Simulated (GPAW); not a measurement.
Entries from a set of simulations; values are calculated unless marked as measured.

**1T-IrSSe monolayer in an electric field**

The cell holds 3 atoms: 1 Se, 1 Ir and 1 S. Its edges and angles: a = 3.629 Å, b = 3.629 Å, c = 18.482 Å, α = 90.0°, β = 90.0°, γ = 120.0°. Vacuum lies along c.

```
method                                         : GPAW, PAW setups; slab in vacuum (and 2 further levels or steps)
program                                        : GPAW 26.7.0
settings of one run                            : mode pw, cutoff 400 eV, PBE, k mesh (9, 9), fermi-dirac smearing, smearing width 0.05 eV, nbands 160, dipole on, probe 5.8 Å, vac 8 Å
cost                                           : 9 runs, 11 min in all on 1 thread of Intel Xeon Platinum 8488C (Sapphire Rapids), shared host (the runs of this entry)
notes                                          : The cell holds an odd number of electrons, so without spin polarisation it must come out metallic and without a moment, whatever its true state. The layer’s cell and atoms come from the relaxation; spin-orbit coupling and temperature are left out.
work function, upper and lower face            : 5.460 and 5.480 eV
dipole along the normal                        : 0.00133 e Å
induced dipole per field                       : 0.288 e Å per V/Å
out-of-plane polarisability per area, α/(ε0 A) : 4.57 Å
```

The field induces 0.288 e Å per V/Å, a polarisable thickness α/(ε0 A) of 4.57 Å beside 2.48 Å between the outermost nuclei. A perfect conductor would give the distance between its two image planes; a dielectric of thickness t gives t(1 - 1/ε). The induced dipole is linear in the field over this range.

[Logs are printed without paths, hosts, clocks, repeated set-up lines and the standing remarks that a program may print on its own settings, such as how far it seeks lower states.]

[Hosts, paths, dates, database ids (printed as entryN), source tags and the programs' standing remarks are cut or masked in the printed files.]
